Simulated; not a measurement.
# Calculated records

```cif
data_ksrbr3
_symmetry_space_group_name_H-M 'Pm-3m'
_symmetry_Int_Tables_number 221
_cell_length_a 5.8733
_cell_length_b 5.8733
_cell_length_c 5.8733
_cell_angle_alpha 90.000
_cell_angle_beta 90.000
_cell_angle_gamma 90.000
_cell_volume 202.61
loop_
_atom_site_label
_atom_site_type_symbol
_atom_site_symmetry_multiplicity
_atom_site_Wyckoff_symbol
_atom_site_fract_x
_atom_site_fract_y
_atom_site_fract_z
_atom_site_occupancy
K1 K 1 a 0.00000 0.00000 0.00000 1
Sr1 Sr 1 b 0.50000 0.50000 0.50000 1
Br1 Br 3 c 0.00000 0.50000 0.50000 1
_calc_subject 'KSrBr3 (built on the sites of a database entry of CsPbBr3): relaxing the cell for a phonon run'
_calc_method 'DFT PBEsol, scalar-relativistic, plane waves, PseudoDojo norm-conserving pseudopotentials'
_calc_program 'unnamed code'
_calc_settings_of_one_run 'cutoff 1006.82 eV, 4×4×4 k-mesh, fixed occupations'
_calc_cost '3 runs, 26 s in all on 8 threads of Arm Neoverse N1, shared host (the runs of this entry)'
_calc_notes 'The structure was built from a prototype and need not be the compound’s stable phase. The starting cell was built on a prototype and not taken from a measurement, so the phase need not exist.'
_calc_space_group_after_relaxation_within_0p01_a 'Pm-3m'
_calc_lattice_constant_a '5.873 Å'
_calc_lattice_constant_b '5.873 Å'
_calc_lattice_constant_c '5.873 Å'
_calc_volume_per_atom '40.5 Å³'
_calc_gap_on_the_k_mesh '3.73 eV'
```

[Logs are printed without paths, hosts, clocks, repeated set-up lines and the standing remarks that a program may print on its own settings, such as how far it seeks lower states.]

[Hosts, paths, dates, database ids (printed as entryN), source tags and the programs' standing remarks are cut or masked in the printed files.]
